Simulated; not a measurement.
**How many bands does the GW gap of InGaP2 (zincblende [001] superlattice) (Pmm2) need?**

Aim: see how the G0W0 gap of InGaP2 (zincblende [001] superlattice) (Pmm2) on PBEsol moves with empty bands and screening cutoff, and what each rung costs.

Calculated with an electronic-structure code; G0W0 on PBEsol, plane waves, PAW; PAW set soft_1.

The structure was built from a prototype and need not be the compound's stable phase.

**1. The structure**

It takes space group P-4m2 (No. 115, tetragonal). Conventional cell: a = 3.993 Å, b = 3.993 Å, c = 11.367 Å, α = 90.00°, β = 90.00°, γ = 90.00°. Ga has 4 P at 2.38 to 2.39 Å nearest. P has 4 Ga at 2.39 Å nearest. Nearest to P lie 2 Ga at 2.38 Å and 2 In at 2.52 Å. Nearest to In lie 4 P at 2.52 Å. Nearest to P lie 4 In at 2.52 Å. It derives from GaP. Farther neighbours are not listed. That group holds within 0.01 Å; judged at 0.001 Å it is Pmm2 (No. 25).

The structure was relaxed with PBEsol. The runs that relaxed it are not among those shown.

**2. 88 empty bands, screening to 36 eV**

Now the one-shot GW correction: screening in the RPA, then the self-energy of the levels asked for. This step takes PAW set soft_1 files.

File input.yaml:

```yaml
crystal:
  lattice:
    - [3.9921846874, 0.0, 0.0]
    - [0.0, 3.9946131011, 0.0]
    - [0.0, 0.0, 11.367118017]
  atoms:
    - { symbol: Ga, position: [0.0, 0.0, 0.0584875526] }
    - { symbol: P, position: [0.5, 0.0, 0.1740143415] }
    - { symbol: Ga, position: [0.5, 0.5, 0.2893808615] }
    - { symbol: P, position: [0.0, 0.5, 0.4037060052] }
    - { symbol: In, position: [0.0, 0.0, 0.5392547433] }
    - { symbol: P, position: [0.5, 0.0, 0.673910065] }
    - { symbol: In, position: [0.5, 0.5, 0.8083718985] }
    - { symbol: P, position: [0.0, 0.5, 0.9441462251] }
kpoints:
  mp_grid: { grid: [4, 4, 2] }
hamiltonian:
  xc: pbesol
  pseudopotentials: { kind: paw, paw: { folder: soft_1 }, xc_functional: pbe }
scf:
  occupations: { method: fixed }
gw:
  n_empty_bands: 88
  ecut_chi: 36
  qp_bands: [v2, c2]
  qp_kpoints: band_edges
  screening: { model: contour_deformation }
```

Started as:

```sh
$ dft run input.yaml --threads 4 --pin off --max-ram 17510MiB --backend cpu --events-out ev --progress --plain --runs-dir out
```

Numbers of over 12 decimals in the logs are rounded to 6 here.

The log of the run:

```text
Engine: dft, aarch64-unknown-linux-gnu
Pseudopotentials: kind: paw
Pseudopotential: Ga, paw, valence charge 13, recommended cutoff 420 eV (normal), soft_1/Ga.paw
Pseudopotential: P, paw, valence charge 5, recommended cutoff 420 eV (normal), soft_1/P.paw
Pseudopotential: In, paw, valence charge 13, recommended cutoff 420 eV (normal), soft_1/In.paw
Functional definition: PBEsol
  exchange = pbesol_x
  correlation = pbesol_c
Crystal: 8 atoms, lattice volume = 181.274 Å³
Basis set: ecut = 420 eV, 3549 PW (Γ)
Bands: 44, of which v1, the nominal top of the filled ones, is band 36 counted from 1 (35 counted from 0)
Symmetry: 4 space group operations
Space group: Pmm2 (ITA 25), of the structure as read, at distance tolerance 5.7e-5 Å
k-points: 18 of 32
Non-local potential: Ga, projectors of the file, l = 0: 2, l = 1: 2, l = 2: 3, l = 3: 1
Non-local potential: P, projectors of the file, l = 0: 2, l = 1: 2, l = 2: 1
Non-local potential: In, projectors of the file, l = 0: 2, l = 1: 2, l = 2: 2, l = 3: 1
PAW form: soft (Blöchl's): semilocal exchange-correlation on the pseudo side does not see the compensation charge
PAW frozen core: Ga, regenerated for the run's functional, and the local potential with it (the file was generated under x = pbe(κ = 0.804, μ = 0.219515), c = pbe(β = 0.066725))
PAW frozen core: P, regenerated for the run's functional, and the local potential with it (the file was generated under x = pbe(κ = 0.804, μ = 0.219515), c = pbe(β = 0.066725))
PAW frozen core: In, regenerated for the run's functional, and the local potential with it (the file was generated under x = pbe(κ = 0.804, μ = 0.219515), c = pbe(β = 0.066725))
PAW one-centre angular grid: Ga, 590 points (default); XC on 64 Gauss nodes
PAW one-centre angular grid: P, 110 points (default); XC on 64 Gauss nodes
PAW one-centre angular grid: In, 590 points (default); XC on 64 Gauss nodes
Initial density: superposition of atomic densities (chi_scale 0.1, normalization cell, long waves kept (reshape's long-wave potential 0.17 eV rms))
Initial wavefunctions: pseudopotential atomic-orbital guess
Functional: x = pbesol(κ = 0.804, μ = 0.123457), c = pbesol(β = 0.046)
SCF iter   1: F=—  HF=-21500.393470 eV  |F-HF|=—  |Δ(HF+E_count)|=         —  Δρ=3.85e-2  dr2=2.90e0  ethr=3.10e-3  ⟨swp⟩=6.0  Hψ=3024  notcnv=0  defer=92
preconditioner: auto → Resta (q_TF=auto, 2.339 Å⁻¹)  ε∞=4.1  [insulator: Δε(μ)=1.183 eV  Ē_g=13.322 eV  n_scr=48 (ndim 8)  ℏωp=23.4 eV  f_vac=0.000  ε∞_Penn≈4.1]
SCF iter   2: F=—  HF=-21499.741523 eV  |F-HF|=—  |Δ(HF+E_count)|=   6.52e-1  Δρ=2.21e-2  dr2=7.20e-1  ethr=3.10e-3  ⟨swp⟩=2.7  Hψ=1212  notcnv=0  defer=96
SCF iter   3: F=—  HF=-21499.628034 eV  |F-HF|=—  |Δ(HF+E_count)|=   1.13e-1  Δρ=4.98e-3  dr2=4.95e-2  ethr=1.00e-3  ⟨swp⟩=2.0  Hψ=1417  notcnv=0  defer=105
SCF iter   4: F=—  HF=-21499.603729 eV  |F-HF|=—  |Δ(HF+E_count)|=   2.43e-2  Δρ=2.17e-3  dr2=1.05e-2  ethr=6.88e-5  ⟨swp⟩=3.0  Hψ=1451  notcnv=0  defer=108
SCF iter   5: F=—  HF=-21499.602739 eV  |F-HF|=—  |Δ(HF+E_count)|=   9.90e-4  Δρ=7.54e-4  dr2=1.42e-3  ethr=1.46e-5  ⟨swp⟩=2.1  Hψ=1418  notcnv=0  defer=108
SCF iter   6: F=—  HF=-21499.603954 eV  |F-HF|=—  |Δ(HF+E_count)|=   1.21e-3  Δρ=2.37e-4  dr2=9.78e-5  ethr=1.97e-6  ⟨swp⟩=3.0  Hψ=1415  notcnv=0  defer=108
SCF iter   7: F=—  HF=-21499.604024 eV  |F-HF|=—  |Δ(HF+E_count)|=   7.02e-5  Δρ=3.71e-5  dr2=2.80e-6  ethr=1.36e-7  ⟨swp⟩=2.0  Hψ=1260  notcnv=0  defer=108
SCF iter   8: F=—  HF=-21499.604028 eV  |F-HF|=—  |Δ(HF+E_count)|=   3.90e-6  Δρ=1.27e-5  dr2=6.51e-7  ethr=3.89e-9  ⟨swp⟩=2.2  Hψ=1383  notcnv=0  defer=108
SCF iter   9: F=-21499.604028 eV  HF=-21499.604028 eV  |F-HF|=3.34e-8  |Δ(HF+E_count)|=   3.82e-7  Δρ=4.90e-6  dr2=9.19e-8  ethr=1.39e-10  ⟨swp⟩=11.5  Hψ=3936  notcnv=0
SCF 1 converged in 9 iterations: F = -21499.604028 eV  dr2 = 9.19e-8
  greatest PAW one-centre occupation: 0.994 electrons in one spin orbital (limit 2), on the Ga atom at site 0 (counted from 0), in its partial waves of l = 2
NSCF: frozen V_eff on 18 k-points
G₀W₀ screening: q 1/18
[... further progress lines ...]
SCF converged after 9 iterations
Free energy (F): -21499.604028 eV
Harris-Foulkes:  -21499.604028 eV  (|F-HF|=3.34e-8)
Internal energy: -21499.604028 eV  (E = F + TS)
E sigma→0 (E₀):  -21499.604028 eV
Fermi energy:    7.061808 eV
--- Per-component energies (eV) ---
  E_band       = -225.543213
  E_kinetic    = 937.155569
  E_local      = -6105.780603  (includes V_loc(G=0)·N_el)
  E_nonlocal   = 603.846141
  E_hartree    = 3139.140456
  E_xc         = -696.891875
  E_vxc        = -534.787624  (∫ρ·V_xc dr)
  E_paw        = -14355.920889  (= ΣΔE_a)
  E_vpaw       = -1404.252992  (= ΣTr[D̂ρ^β])
  E_aug_tail   = -0.000138  (compensation charges beyond the density's cutoff)
  E_ewald      = -5023.534839
  E_core_change = 2.382150  (= ΣΔE_core)
  E_smearing   = -0.000000  (= −TS)
  E_closure    = 0.000000  (closes the sum)
  Σ components = -21499.604028   (vs F -21499.604028, Δ=0.00e0)
--- Band table (eV; the first three rows and the last of 18) ---
  k-point 0: bands = [... 32 lower, 5.5979, 6.9200, 7.0554, 7.0618, 8.0100, 8.4382, 8.5372, 9.3981, ... 4 higher]
  k-point 1: bands = [... 32 lower, 6.2781, 6.2824, 6.6292, 6.6381, 8.4142, 8.4530, 9.2923, 9.5193, ... 4 higher]
  k-point 2: bands = [... 32 lower, 5.5902, 5.8301, 5.8535, 6.8287, 8.9017, 9.2880, 9.6005, 9.8262, ... 4 higher]
  k-point 17: bands = [... 32 lower, 4.1782, 4.1894, 4.2171, 4.2178, 9.4853, 9.5605, 9.6069, 9.7062, ... 4 higher]
--- G₀W₀: contour deformation, 6 samples at zero and on the imaginary axis and 1 off it, 32 q-points, 88 empty bands' worth ---
  eigenvalues of the whole cell's RPA ε∞ on this k-mesh (on a slab, of 1 + 4πα/V) = 16.4682, 20.5648, 20.6482; static W/v taken at q = 0 is 0.050316
  gw.qp_kpoints: band_edges: 10 of 18 stored k-points solved, in 1 pass; an edge of the gap read off the rows below is read off those points alone
    valence top: of the k-points left out ik 5 came nearest to being solved in a further pass, in band 36 (counted from 1, as in the quasiparticle table): it holds the edge there only if its correction is more favourable than any solved in that band by at least 0.759 eV; those differ by 0.180 eV
    conduction bottom: of the k-points left out ik 13 came nearest to being solved in a further pass, in band 37 (counted from 1, as in the quasiparticle table): it holds the edge there only if its correction is more favourable than any solved in that band by at least 0.599 eV; those differ by 0.449 eV
  `?` marks the rows in doubt; gw_qp.tsv's column doubts and the gw_qp event give each row's grounds
    ik  band        ε_KS         Σx   Σc(E_QP)       V_xc       Z   E_QP_lin       E_QP  E_QP is
     0    35      7.0554   -16.9129     1.9062   -15.2048  0.7584     7.2527     7.2535  root
     0    36      7.0618   -16.9111     1.9063   -15.2035  0.7584     7.2596     7.2605  root
     0    37      8.0100   -10.3509    -3.3068   -14.5330  0.7748     8.9550     8.8854  root ?
     0    38      8.4382    -6.8861    -3.4708   -10.8528  0.7779     8.9426     8.9341  root
     1    35      6.6292   -16.3667     1.9839   -14.5449  0.7552     6.7908     6.7914  root
     1    36      6.6381   -16.3642     1.9837   -14.5434  0.7551     6.8003     6.8009  root
     1    37      8.4142    -7.0692    -3.4605   -11.0856  0.7759     8.9816     8.9701  root
     1    38      8.4530    -7.7227    -3.4180   -11.7776  0.7730     9.1069     9.0899  root
     2    35      5.8535   -16.1109     2.3114   -13.8985  0.7471     5.9523     5.9525  root
     2    36      6.8287   -16.7510     1.9998   -14.9380  0.7563     7.0147     7.0155  root
     2    37      8.9017    -7.8469    -3.5089   -12.0041  0.7701     9.5684     9.5500  root
     2    38      9.2880    -9.0869    -3.5487   -13.4596  0.7647    10.1600    10.1120  root ?
     3    35      6.4743   -16.2746     1.9021   -14.5417  0.7565     6.6429     6.6435  root
     3    36      6.6319   -16.5024     2.0495   -14.6225  0.7545     6.8008     6.8014  root
     3    37      8.6265    -8.8326    -3.4061   -13.0371  0.7730     9.4645     9.4249  root ?
     3    38      8.8113    -8.5238    -3.4773   -12.7715  0.7718     9.6156     9.5817  root ?
     4    35      6.2554   -16.3390     2.2114   -14.2646  0.7507     6.3920     6.3925  root
     4    36      6.3050   -16.3654     2.2067   -14.3061  0.7510     6.4520     6.4525  root
     4    37      8.3384    -9.0892    -3.3248   -13.2101  0.7753     9.1731     9.1345  root ?
     4    38      8.3732    -9.0921    -3.3429   -13.2400  0.7752     9.2191     9.1782  root ?
     6    35      5.8457   -16.1121     2.3115   -13.8990  0.7471     5.9439     5.9442  root
     6    36      6.8219   -16.7535     1.9998   -14.9400  0.7563     7.0075     7.0082  root
     6    37      8.8955    -7.8422    -3.5072   -11.9964  0.7701     9.5609     9.5426  root
     6    38      9.2818    -9.0914    -3.5463   -13.4617  0.7647    10.1538    10.1058  root ?
     7    35      6.4758   -16.2743     1.9021   -14.5414  0.7565     6.6444     6.6450  root
     7    36      6.6232   -16.5050     2.0497   -14.6241  0.7545     6.7914     6.7921  root
     7    37      8.6224    -8.8375    -3.4037   -13.0398  0.7730     9.4608     9.4211  root ?
     7    38      8.8050    -8.5133    -3.4764   -12.7583  0.7718     9.6071     9.5736  root ?
     8    35      5.8843   -16.1789     2.1342   -14.1731  0.7513     6.0123     6.0128  root
     8    36      5.9382   -16.0711     2.1253   -14.0747  0.7512     6.0666     6.0671  root
     8    37      9.2202    -7.2306    -3.4422   -11.3355  0.7772     9.9024     9.8828  root
     8    38      9.7904    -8.5048    -3.6405   -12.9474  0.7674    10.6344    10.5925  root ?
    12    35      6.2440   -16.3428     2.2117   -14.2672  0.7508     6.3797     6.3801  root
    12    36      6.2988   -16.3664     2.2071   -14.3064  0.7510     6.4454     6.4459  root
    12    37      8.3319    -9.0899    -3.3231   -13.2089  0.7753     9.1663     9.1278  root ?
    12    38      8.3680    -9.0951    -3.3408   -13.2408  0.7752     9.2137     9.1728  root ?
    16    35      4.4961   -15.6424     2.6447   -13.0160  0.7307     4.5145     4.5145  root
    16    36      4.4961   -15.6424     2.6447   -13.0160  0.7307     4.5145     4.5145  root
    16    37      8.5587    -6.7733    -3.3636   -10.5637  0.7824     8.9913     8.9855  root
    16    38      8.5636    -6.7705    -3.3595   -10.5574  0.7826     8.9968     8.9910  root
```

The job ended after 89 s (4 threads of Arm Neoverse N1, shared host; peak memory 0.88 GiB; 5.7 min of CPU time).

In the SCF lines HF is the Harris–Foulkes energy and dr2 the Hartree energy of the density residual, in eV; the loop may stop once dr2 is under the threshold and the program's other checks hold. Hψ counts applications of the Hamiltonian.

This step gave:

| Quantity | Value |
| --- | --- |
| bands summed | 124 |
| RPA ε∞ on this mesh (eigenvalues) | 16.47, 20.56, 20.65 |
| plane waves in the screening matrix | 75 |
| q-points in the mesh | 32 |
| G0W0 gap on the mesh | 1.625 eV |
| k of the valence top | 0, 0, 0 |
| k of the conduction bottom | 0, 0, 0 |
| starting gap on the mesh | 0.9482 eV |
| Z at the valence top | 0.7584 |
| Z at the conduction bottom | 0.7748 |
| least direct G0W0 gap on the computed points | 1.625 eV |

The gap on the mesh goes from 0.95 eV to 1.62 eV, a correction of +0.68 eV. The program marks an edge row as in doubt. Between the two edge states, bare exchange in place of the xc potential would open the gap by 5.89 eV, and correlation takes back 5.21 eV.

**3. 351 empty bands, screening to 90 eV**

Bands and screening cutoff are moved together, since each hides the error of the other.

Changes to input.yaml since step 2:

```diff
@@ -22,4 +22,4 @@
 gw:
-  n_empty_bands: 88
-  ecut_chi: 36
+  n_empty_bands: 351
+  ecut_chi: 90.0
   qp_bands: [v2, c2]
```

The log of the run:

```text
[...]
Crystal: 8 atoms, lattice volume = 181.274 Å³
Basis set: ecut = 420 eV, 3549 PW (Γ)
Bands: 44, of which v1, the nominal top of the filled ones, is band 36 counted from 1 (35 counted from 0)
Symmetry: 4 space group operations
[...]
k-points: 18 of 32
[...]
SCF iter   1: F=—  HF=-21500.393470 eV  |F-HF|=—  |Δ(HF+E_count)|=         —  Δρ=3.85e-2  dr2=2.90e0  ethr=3.10e-3  ⟨swp⟩=6.0  Hψ=3024  notcnv=0  defer=92
[...]
SCF iter   9: F=-21499.604028 eV  HF=-21499.604028 eV  |F-HF|=3.34e-8  |Δ(HF+E_count)|=   3.82e-7  Δρ=4.90e-6  dr2=9.19e-8  ethr=1.39e-10  ⟨swp⟩=11.5  Hψ=3936  notcnv=0
SCF 1 converged in 9 iterations: F = -21499.604028 eV  dr2 = 9.19e-8
[...]
NSCF: frozen V_eff on 18 k-points
G₀W₀ screening: q 1/18
[... further progress lines ...]
SCF converged after 9 iterations
Free energy (F): -21499.604028 eV
[...]
Internal energy: -21499.604028 eV  (E = F + TS)
E sigma→0 (E₀):  -21499.604028 eV
Fermi energy:    7.061808 eV
[...]
--- Band table (eV; the first three rows and the last of 18) ---
  k-point 0: bands = [... 32 lower, 5.5979, 6.9200, 7.0554, 7.0618, 8.0100, 8.4382, 8.5372, 9.3981, ... 4 higher]
  k-point 1: bands = [... 32 lower, 6.2781, 6.2824, 6.6292, 6.6381, 8.4142, 8.4530, 9.2923, 9.5193, ... 4 higher]
  k-point 2: bands = [... 32 lower, 5.5902, 5.8301, 5.8535, 6.8287, 8.9017, 9.2880, 9.6005, 9.8262, ... 4 higher]
  k-point 17: bands = [... 32 lower, 4.1782, 4.1894, 4.2171, 4.2178, 9.4853, 9.5605, 9.6069, 9.7062, ... 4 higher]
[...]
0    35      7.0554   -16.9129     1.3834   -15.2048  0.7495     6.7279     6.7307  root
     0    36      7.0618   -16.9111     1.3831   -15.2035  0.7495     6.7345     6.7373  root
     0    37      8.0100   -10.3509    -3.7783   -14.5330  0.7672     8.4185     8.4139  root
     0    38      8.4382    -6.8861    -3.8034   -10.8528  0.7748     8.6022     8.6016  root
     1    35      6.6292   -16.3667     1.4851   -14.5449  0.7474     6.2892     6.2925  root
     1    36      6.6381   -16.3642     1.4843   -14.5434  0.7473     6.2983     6.3016  root
     1    37      8.4142    -7.0692    -3.8137   -11.0856  0.7723     8.6180     8.6169  root
     1    38      8.4530    -7.7227    -3.7996   -11.7776  0.7688     8.7100     8.7083  root
[...]
16    35      4.4961   -15.6424     2.2132   -13.0160  0.7254     4.0765     4.0831  root
    16    36      4.4961   -15.6424     2.2132   -13.0160  0.7254     4.0765     4.0831  root
    16    37      8.5587    -6.7733    -3.6724   -10.5637  0.7801     8.6771     8.6768  root
    16    38      8.5636    -6.7705    -3.6687   -10.5574  0.7803     8.6822     8.6819  root
```

Elapsed: 9 min, on 4 threads; peak memory 2.6 GiB; 34 min of CPU time.

This step gave:

- bands summed: 387
- RPA ε∞ on this mesh (eigenvalues): 15.96, 19.81, 19.89
- plane waves in the screening matrix: 349
- q-points in the mesh: 32
- G0W0 gap on the mesh: 1.677 eV
- k of the valence top: 0, 0, 0
- k of the conduction bottom: 0, 0, 0
- starting gap on the mesh: 0.9482 eV
- Z at the valence top: 0.7495
- Z at the conduction bottom: 0.7672
- least direct G0W0 gap on the computed points: 1.677 eV

Against the run with 4×4×2 mesh, 88 empty bands, screening to 36 eV, PAW set soft_1 files, the gap moves by +0.05 eV.

**4. Side by side**

Times are wall times on 4 threads of Arm Neoverse N1, shared host, good to a factor of about two.

```csv
mesh,files,frequency,bands summed,cutoff (eV),start (eV),G0W0 (eV),time,host memory (GiB)
4×4×2,PAW set soft_1,contour deformation,124,36,0.948,1.625,89 s,0.88
4×4×2,PAW set soft_1,contour deformation,387,90,0.948,1.677,9 min,2.6
```

How the two edges are built up, in eV (the quasiparticle level is the starting level plus Σx plus Σc less Vxc):

```csv
run,edge,start,Σx,Σc,Vxc,Z,QP
124 bands,valence top,7.06,-16.91,1.91,-15.20,0.76,7.26
124 bands,conduction bottom,8.01,-10.35,-3.31,-14.53,0.77,8.89
387 bands,valence top,7.06,-16.91,1.38,-15.20,0.75,6.74
387 bands,conduction bottom,8.01,-10.35,-3.78,-14.53,0.77,8.41
```

**5. What came out**

- 124 bands, 36 eV: 1.625 eV
- 387 bands, 90 eV: 1.677 eV
- mesh and start: 4×4×2, PBEsol

**Reading.** From 124 to 387 bands the gap moves by +0.05 eV while the time grows 6.1-fold. Σc changes by −0.52 eV at the valence top and −0.47 eV at the conduction bottom, so the levels themselves move more than the gap between them. The 4×4×2 mesh is coarse for this cell (its supercell is 16 Å along the shortest edge). The RPA ε∞ on it, from the PBEsol start, is 15.96, 19.81 and 19.89; such meshes misread the long-range screening, most where the gap is narrow. The many-body steps are scalar-relativistic: spin-orbit coupling is not in them.

[Paths, hosts, dates, memory and timing lines, banners, echoed tables and standing remarks are left out of the program output.]

[Logs are printed without paths, hosts, clocks, repeated set-up lines and the standing remarks that a program may print on its own settings, such as how far it seeks lower states.]

[Runs of the session that timed out or met a known fault of the program may be left out.]

[Cells called generated may have been cut or substituted from an entry of the Crystallography Open Database or the Materials Project.]

[Hosts, paths, dates, database ids (printed as entryN), source tags and the programs' standing remarks are cut or masked in the printed files.]
